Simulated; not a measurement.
**Thickness series of a Hf/Li2O/Hf junction**

How fast does the current through Hf/Li2O/Hf fall with each added layer? Both electrodes are Hf hcp(0001); the barrier is Li2O fluorite(111) (whole trilayers). In the first transport cell, after relaxation, the nearest pair of electrode and barrier is Hf–Li at 3.46 Å, at a slant, at the lower face and Hf–Li at 3.69 Å, at a slant, at the upper one. All share a net of side 3.2 Å, which strains the lower electrode by +0.0 % and the barrier by -2.3 %, against typed lattice constants near PBE's. The first steps treat the bulk electrodes alone.

Program: an electronic-structure code. Level of theory: PBE DFT, plane waves, PAW files, in the first sound run; inputs show where later runs differ. Results are calculated unless marked as measured.

This is a report of a sequence of runs, with most program output left out.

### Step 1. Starting point

Symmetry: P6_3/mmc, No. 194, hexagonal system. The conventional cell has a = 3.200 Å, b = 3.200 Å, c = 5.050 Å, α = 90.00°, β = 90.00°, γ = 120.00°. Nearest to Hf lie 12 Hf at 3.13 to 3.20 Å.

### Step 2. Layer spacing of the electrode

The electrode is held to the junction's net and relaxed along the normal; its spacing is used for the ideal lead layers.

Contents of input.yaml:

```yaml
crystal:
  lattice:
    - [3.2, 0.0, 0.0]
    - [-1.6, 2.7712812921, 0.0]
    - [0.0, 0.0, 5.05]
  atoms:
    - { symbol: Hf, position: [0.0, 0.0, 0.0] }
    - { symbol: Hf, position: [0.3333333333, 0.6666666667, 0.5] }
kpoints:
  mp_grid: { grid: [12, 12, 6] }
scf:
  occupations: { method: fermi_dirac, width: 0.1 }
  max_iter: 150
hamiltonian:
  xc: pbe
relax:
  f_tol: 0.01
  max_steps: 40
  cell: { fix: [a, b, angles] }
```

On the command line:

```console
$ dft run input.yaml --threads 4 --pin off --max-ram 10240MiB --backend cpu --events-out ev --progress --plain --runs-dir out
```

Run time: 6.2 s. Hardware: 4 threads of Arm Neoverse V1, shared host; peak memory 0.48 GiB; 20 s of CPU time.

Relaxation path:

```csv
step,energy less that of the first step (eV),largest force component (eV/Å),pressure (GPa),volume (Å³)
1,0.0000,0.0000,0.79,44.78
2,-0.0002,0.0000,-0.33,45.24
3,-0.0008,0.0000,0.16,45.04
4*,-0.0009,0.0000,0.16,45.04
```

Relaxation steps marked * repeat the geometry before them on a plane-wave basis chosen anew for their cell, so energy and pressure can jump there.

The run keeps the 24 symmetry operations that it works with, so distortions that break them were not tested.

```csv
"conventional cell, symmetrised",before,after,change
a (Å),3.200,3.200,-0.0 %
b (Å),3.200,3.200,-0.0 %
c (Å),5.050,5.079,+0.6 %
volume (Å³/atom),22.39,22.52,+0.6 %
```

Final coordinates:

```xyz
2
Lattice="3.2000 0.0000 0.0000 -1.6000 2.7713 0.0000 0.0000 0.0000 5.0786" Properties=species:S:1:pos:R:3 pbc="T T T"
Hf    0.0000    0.0000    0.0000
Hf    0.0000    1.8475    2.5393
```

This step gave:

| Quantity | Value |
| --- | --- |
| free energy | -31442.7505 eV |
| Fermi energy | 19.75 eV |
| pressure | 0.1578 GPa |

The cell grew by 0.6 % in volume.

### Step 3. Relaxation

System of this step: Hf/Li2O/Hf. The cell holds 17 atoms: 8 Hf, 6 Li and 3 O. Cell: a = 3.200 Å, b = 3.200 Å, c = 42.867 Å, α = 90.0°, β = 90.0°, γ = 120.0°. Vacuum lies along c.

The starting distances are typed guesses, too rough for a quantity that is exponential in distance. A short slab in vacuum serves: only the barrier and the layers next to it are taken over, and later cells can add or drop layers in the barrier's middle. The dipole correction removes the field that unlike faces would set up across the vacuum.

Contents of input.yaml:

```yaml
crystal:
  lattice:
    - [3.2, 0.0, 0.0]
    - [-1.6, 2.7712812921, 0.0]
    - [0.0, 0.0, 42.8671476311]
  atoms:
    - { symbol: Hf, position: [0.0, 0.0, 0.1866231005] }
    - { symbol: Hf, position: [0.33333333, 0.66666667, 0.2455260166] }
    - { symbol: Hf, position: [0.0, 0.0, 0.3044289327] }
    - { symbol: Hf, position: [0.33333333, 0.66666667, 0.3633318488] }
    - { symbol: Li, position: [0.66666667, 0.33333333, 0.420820145] }
    - { symbol: O, position: [0.0, 0.0, 0.436656116] }
    - { symbol: Li, position: [0.33333333, 0.66666667, 0.452492087] }
    - { symbol: Li, position: [0.0, 0.0, 0.484164029] }
    - { symbol: O, position: [0.33333333, 0.66666667, 0.5] }
    - { symbol: Li, position: [0.66666667, 0.33333333, 0.515835971] }
    - { symbol: Li, position: [0.33333333, 0.66666667, 0.547507913] }
    - { symbol: O, position: [0.66666667, 0.33333333, 0.563343884] }
    - { symbol: Li, position: [0.0, 0.0, 0.579179855] }
    - { symbol: Hf, position: [0.33333333, 0.66666667, 0.6366681512] }
    - { symbol: Hf, position: [0.0, 0.0, 0.6955710673] }
    - { symbol: Hf, position: [0.33333333, 0.66666667, 0.7544739834] }
    - { symbol: Hf, position: [0.0, 0.0, 0.8133768995] }
kpoints:
  mp_grid: { grid: [8, 8, 1] }
scf:
  occupations: { method: fermi_dirac, width: 0.1 }
  max_iter: 150
hamiltonian:
  xc: pbe
efield:
  axis: 3
  dipole_correction: true
relax:
  f_tol: 0.04
  max_steps: 60
output:
  forces: true
```

Run time: 2.4 min. Hardware: 4 threads; peak memory 1.5 GiB.

Step by step:

```csv
step,energy less that of the first step (eV),largest force component (eV/Å)
1,0.0000,0.9093
2,-0.2601,0.7806
3,-0.3690,0.1016
4,-0.4064,0.0637
5,-0.4185,0.1187
6,-0.4228,0.0668
7,-0.4233,0.0131
```

The run keeps the 6 symmetry operations that it works with, so distortions that break them were not tested.

The atoms that moved most (Å):

```csv
atom,dx,dy,dz,length
Hf14,0.000,0.000,0.687,0.687
Hf16,0.000,0.000,0.685,0.685
Hf15,0.000,0.000,0.543,0.543
Hf4,0.000,0.000,-0.538,0.538
Hf2,0.000,0.000,-0.534,0.534
Hf17,0.000,0.000,0.534,0.534
Hf3,0.000,0.000,-0.393,0.393
Hf1,0.000,0.000,-0.383,0.383
```

This step gave:

```
free energy  : -128706.5438 eV
Fermi energy : 8.783 eV
```

The largest force component on a free atom ends at 0.013 eV/Å. At one or more of this run's solves the program warned of density in the dipole ramp over its bound, where dipole, forces and levels can be off.

### Step 4. Transmission over a wide range of energy

This step: PBE DFT, plane waves, PAW files; ballistic transmission by layer matching between semi-infinite leads.

System of this step: Hf/Li2O/Hf. The cell holds 31 atoms: 22 Hf, 6 Li and 3 O. Its edges and angles: a = 3.200 Å, b = 3.200 Å, c = 77.411 Å, α = 90.0°, β = 90.0°, γ = 120.0°. Regions: left electrode, 11 atoms (11 Hf); barrier, 9 atoms (6 Li and 3 O); right electrode, 11 atoms (11 Hf). Vacuum lies along c.

The relaxed core is set between ideal electrode layers (this cell holds 9 atomic planes between the electrodes; where that differs from the relaxed slab, whole periods were copied in or cut out without a new relaxation), which the solver continues as semi-infinite leads. A wide energy window on a coarse mesh (12×12) shows where the Fermi level lies against the barrier's bands; the projected density of states shows how far the metals' states reach in.

Contents of input.yaml:

```yaml
crystal:
  lattice:
    - [3.2, 0.0, 0.0]
    - [-1.6, 2.7712812921, 0.0]
    - [0.0, 0.0, 77.4106077369]
  atoms:
    - { symbol: Hf, position: [0.33333333, 0.66666667, 0.0904268834] }
    - { symbol: Hf, position: [0.0, 0.0, 0.1232297468] }
    - { symbol: Hf, position: [0.33333333, 0.66666667, 0.1560326101] }
    - { symbol: Hf, position: [0.0, 0.0, 0.1888354735] }
    - { symbol: Hf, position: [0.33333333, 0.66666667, 0.2216383369] }
    - { symbol: Hf, position: [0.0, 0.0, 0.2544412003] }
    - { symbol: Hf, position: [0.33333333, 0.66666667, 0.2872440636] }
    - { symbol: Hf, position: [0.0, 0.0, 0.320046927] }
[... 19 atom lines left out ...]
    - { symbol: Hf, position: [0.0, 0.0, 0.8111645265] }
    - { symbol: Hf, position: [0.33333333, 0.66666667, 0.8439673899] }
    - { symbol: Hf, position: [0.0, 0.0, 0.8767702532] }
    - { symbol: Hf, position: [0.33333333, 0.66666667, 0.9095731166] }
kpoints:
  mp_grid: { grid: [12, 12, 1] }
scf:
  occupations: { method: fermi_dirac, width: 0.1 }
  max_iter: 150
hamiltonian:
  xc: pbe
output:
  transmission:
    kmesh: [12, 12]
    e_range: [-2.5, 2.5]
    de: 0.1
    leads: [[4, 6], [25, 27]]
  dos: { projected: true, e_range: [-6, 5], de: 0.05 }
  write_potential: true
  write_density: true
  volumetric_format: npy
  elf: true
```

Wall time 11 min (4 threads); peak memory 7.7 GiB.

This step gave:

| Item | Value |
| --- | --- |
| free energy | -348805.6086 eV |
| Fermi energy | 13.98 eV |
| level to which the leads are filled | 0 eV from the Fermi level |
| transmission at the Fermi level (a spin, zone mean) | 0.008894 |
| channels of the lower lead | 0.7083 |
| channels of the upper lead | 0.6667 |
| potential step in the lower lead | 87.4 meV |
| potential step in the upper lead | 26.1 meV |

One spin. Table of transmission, zone mean by energy, zero at the Fermi level:

energy (eV), log10 transmission, zone mean and a bar from the least value:
```
    -2.50       -0.8 ############################
    -2.40       -0.7 #############################
    -2.30       -0.5 ##############################
    -2.20       -1.4 #########################
    -2.10       -1.3 #########################
    -2.00       -1.1 ##########################
    -1.90       -1.0 ###########################
    -1.80       -1.2 ##########################
    -1.70       -1.4 #########################
    -1.60       -1.3 #########################
    -1.40       -0.8 ############################
    -1.30       -1.1 ##########################
    -1.10       -1.1 ##########################
    -1.00       -1.4 #########################
    -0.90       -1.1 ##########################
    -0.70       -1.8 ######################
    -0.60       -1.9 #####################
    -0.50       -1.6 #######################
    -0.30       -2.6 #################
    -0.20       -1.8 ######################
    -0.10       -1.8 ######################
     0.00       -2.1 #####################
     0.10       -1.9 #####################
     0.20       -2.2 ####################
     0.30       -2.2 ####################
     0.50       -3.1 ##############
     0.60       -3.0 ###############
     0.70       -2.9 ###############
     0.90       -3.5 ############
     1.00       -4.0 #########
     1.10       -3.3 #############
     1.30       -3.1 ##############
     1.40       -3.3 #############
     1.60       -4.3 #######
     1.70       -3.6 ###########
     1.80       -4.8 ####
     2.00       -5.4 
     2.10       -3.6 ###########
     2.20       -5.0 ###
     2.40       -4.3 #######
     2.50       -3.7 ##########
```

One spin. Open channels, zone mean against energy, zero at the Fermi level:

```csv
energy (eV),lower lead,upper lead
-2.50,0.708,0.708
-2.40,0.708,0.708
-2.20,0.479,0.479
-2.10,0.562,0.562
-2.00,0.535,0.535
-1.80,0.451,0.451
-1.70,0.368,0.368
-1.60,0.576,0.576
-1.40,0.882,0.882
-1.30,1.02,1.02
-1.10,1.44,1.44
-1.00,1.48,1.48
-0.90,1.60,1.60
-0.70,1.17,1.17
-0.60,0.875,0.875
-0.50,0.333,0.333
-0.30,0.458,0.458
-0.20,0.708,0.708
-0.10,0.528,0.528
0.00,0.708,0.667
0.10,0.75,0.75
0.20,0.958,0.875
0.30,1.12,1.12
0.50,1.22,1.26
0.60,1.47,1.47
0.70,1.47,1.47
0.90,1.38,1.38
1.00,1.33,1.53
1.10,1.20,1.20
1.30,0.896,0.896
1.40,0.729,0.729
1.60,1.18,1.18
1.70,1.24,1.24
1.80,1.20,1.20
2.00,0.979,0.979
2.10,1.03,1.03
2.20,1.03,1.03
2.40,0.993,0.993
2.50,1.03,1.03
```

Transmission over k1 and k2. At 0.0000 eV from the Fermi level; zeros and values more than six decades under the largest are shown at that floor.

log10 of the mean of each cell; the least values stand at a floor. Values, 12 rows by 12 columns:
```
-6.3 -6.3 -6.3 -6.3 -6.3 -6.3 -6.3 -6.3 -5.2 -4.5 -4.5 -5.2
-4.7 -6.3 -6.3 -6.3 -6.3 -6.3 -6.3 -6.3 -4.7 -4.5 -4.5 -4.5
-5.1 -6.3 -6.3 -6.3 -6.3 -6.3 -6.3 -6.3 -6.3 -5.1 -4.5 -4.5
-4.7 -6.3 -6.3 -6.3 -1.9 -2.4 -1.9 -6.3 -6.3 -6.3 -4.7 -5.2
-6.3 -6.3 -6.3 -6.3 -2.4 -1.0 -1.0 -2.4 -6.3 -6.3 -6.3 -6.3
-6.3 -6.3 -6.3 -6.3 -1.9 -1.0 -0.3 -1.0 -1.9 -6.3 -6.3 -6.3
-6.3 -6.3 -6.3 -6.3 -6.3 -2.4 -1.0 -1.0 -2.4 -6.3 -6.3 -6.3
-4.7 -5.2 -4.7 -6.3 -6.3 -6.3 -1.9 -2.4 -1.9 -6.3 -6.3 -6.3
-5.1 -4.5 -4.5 -5.1 -6.3 -6.3 -6.3 -6.3 -6.3 -6.3 -6.3 -6.3
-4.7 -4.5 -4.5 -4.5 -4.7 -6.3 -6.3 -6.3 -6.3 -6.3 -6.3 -6.3
-6.3 -5.2 -4.5 -4.5 -5.2 -6.3 -6.3 -6.3 -6.3 -6.3 -6.3 -6.3
-6.3 -6.3 -4.7 -5.1 -4.7 -6.3 -6.3 -6.3 -4.7 -5.1 -4.7 -6.3
```
Columns: k1 (b1) from -0.5 to 0.417; rows upwards: k2 (b2) from -0.5 to 0.417.

Open channels of the lower lead over k1 and k2. At 0.0000 eV from the Fermi level.

Ten even steps from '0' (0.00) to '9' (2.00):
```
000000009999
900000009999
900000000999
900055500099
000059950000
000059995000
000005995000
999000555000
999900000000
999990000000
099990000000
009990009990
```
Columns: k1 (b1) from -0.5 to 0.417; rows upwards: k2 (b2) from -0.5 to 0.417.

Projected DOS an atom over height of the atomic layer and energy from the Fermi level. Layers: Hf Hf Hf Hf Hf Hf Hf Hf Hf Hf Hf Li O Li Li O Li Li O Li Hf Hf Hf Hf Hf Hf Hf Hf Hf Hf Hf; projections on atoms miss part of the total, and the computed bands can run out at the top of the range; a column is the mean of 2 neighbouring layers, the last of those left over.

Ten even steps from '_' (0.00 states/eV) to '@' (1.85 states/eV), each cell a mean:
```
::------::..________::--------::
::::::::....________::::::::::::
==::::--::..________----------++
++--------::________==--------**
++------==--________++--------**
++------==::________==------==**
++********::________++********++
**######%%++________@@########**
%%%%%%%%##==________##%%%%%%##@@
##******++==________********++@@
**--------==________**------==@@
**########::______::++########**
##********--++**__%%##********##
::========::@@##__%%--======--::
==========::****__**==========--
--------==::====__--==------==--
--==----==..::--__..----------::
::::::::::..________::::::::::..
..........__________............
..........__________............
________________________________
________________________________
```
Columns: height of the atomic layer (Å) from 8.27 to 70.4 (not evenly spaced); rows upwards: energy from the Fermi level (eV) from -6 to 5.

Valence density in the ca plane at fractional y = 0.667, with atoms of Hf and Li and O within 0.2 Å of it. It is the smooth field of the valence electrons, not physical close to the nuclei.

Ten steps, logarithmic in the rise over the least value, from '0' (0 e/Å³) to '9' (28 e/Å³), each cell a mean:
```
11001123211111100000001110000000000011110000
10001133211111000000011110000000000011210000
21100111111122210000001110000111000001100000
65210111111256631000000011001343210111000000
97411111111489862000000156312566311464000000
98411111111589962000000156312566411564000000
75211111111367641000000012001344210121000000
32100111111123210000001110000111100001100000
```
Columns run along c (16.0 Å, from fractional 0.36 to 0.56 of the cell), rows up along a (3.2 Å). Atoms in or near the plane, at fractional coordinates: Hf at (0.42, 0.33), Li at (0.47, 0.33), O at (0.50, 0.33), Li at (0.52, 0.33).

ELF in the ca plane at fractional y = 0.667, with atoms of Hf and Li and O within 0.2 Å of it. It is the smooth field of the valence electrons, not physical close to the nuclei.

Ten even steps from '0' (0.03) to '9' (0.96), each cell a mean:
```
22331123113322223310125764100011000256641001
22431133113432234310125764100000000257641001
21122111122112211210124541002455310124542001
75223322342267631000011001016888740010111000
88424666752488862000000069317856850594000000
88424667752588862000000079417856850695000000
86223333442268741000011002016888740020010000
31122111122123211110124431002566410013431001
```
Columns run along c (16.0 Å, from fractional 0.36 to 0.56 of the cell), rows up along a (3.2 Å). Atoms in or near the plane, at fractional coordinates: Hf at (0.42, 0.33), Li at (0.47, 0.33), O at (0.50, 0.33), Li at (0.52, 0.33).

Electrostatic potential energy in the ca plane at fractional y = 0.667, with atoms of Hf and Li and O within 0.2 Å of it. With pseudopotentials it is smooth inside the atoms' cores, unlike the true potential.

Ten even steps from '0' (-26 eV) to '9' (17 eV), each cell a mean:
```
89998889987556899888999999999999999999999999
89998899987556899988999999999999999999999999
89876678988777898766789999999999999999999999
98741026899889986201479999999867999668998779
98510004799999973000158999998424895003995237
98500003799999973000158999998413895003995226
98730025899889985100378999999767999548998668
89875568988777888655789999999999999999999999
```
Columns run along c (16.0 Å, from fractional 0.33 to 0.54 of the cell; values clipped at the 3rd and 97th percentile), rows up along a (3.2 Å). Atoms in or near the plane, at fractional coordinates: Hf at (0.35, 0.33), Hf at (0.42, 0.33), Li at (0.47, 0.33), O at (0.50, 0.33), Li at (0.52, 0.33).

At the Fermi level the transmission is 0.0089, as a zone mean for one spin on this coarse mesh. At the Fermi level the layers of this cell's barrier hold from 0.0024 to 0.17 states an eV and atom. In the worse lead the potential repeats within 87 meV, which the program flags as too much for a lead, so G carries that doubt.

(Continued in part 2 of 3.)

[Logs are printed without paths, hosts, clocks, repeated set-up lines and the standing remarks that a program may print on its own settings, such as how far it seeks lower states.]

[Hosts, paths, dates, database ids (printed as entryN), source tags and the programs' standing remarks are cut or masked in the printed files.]
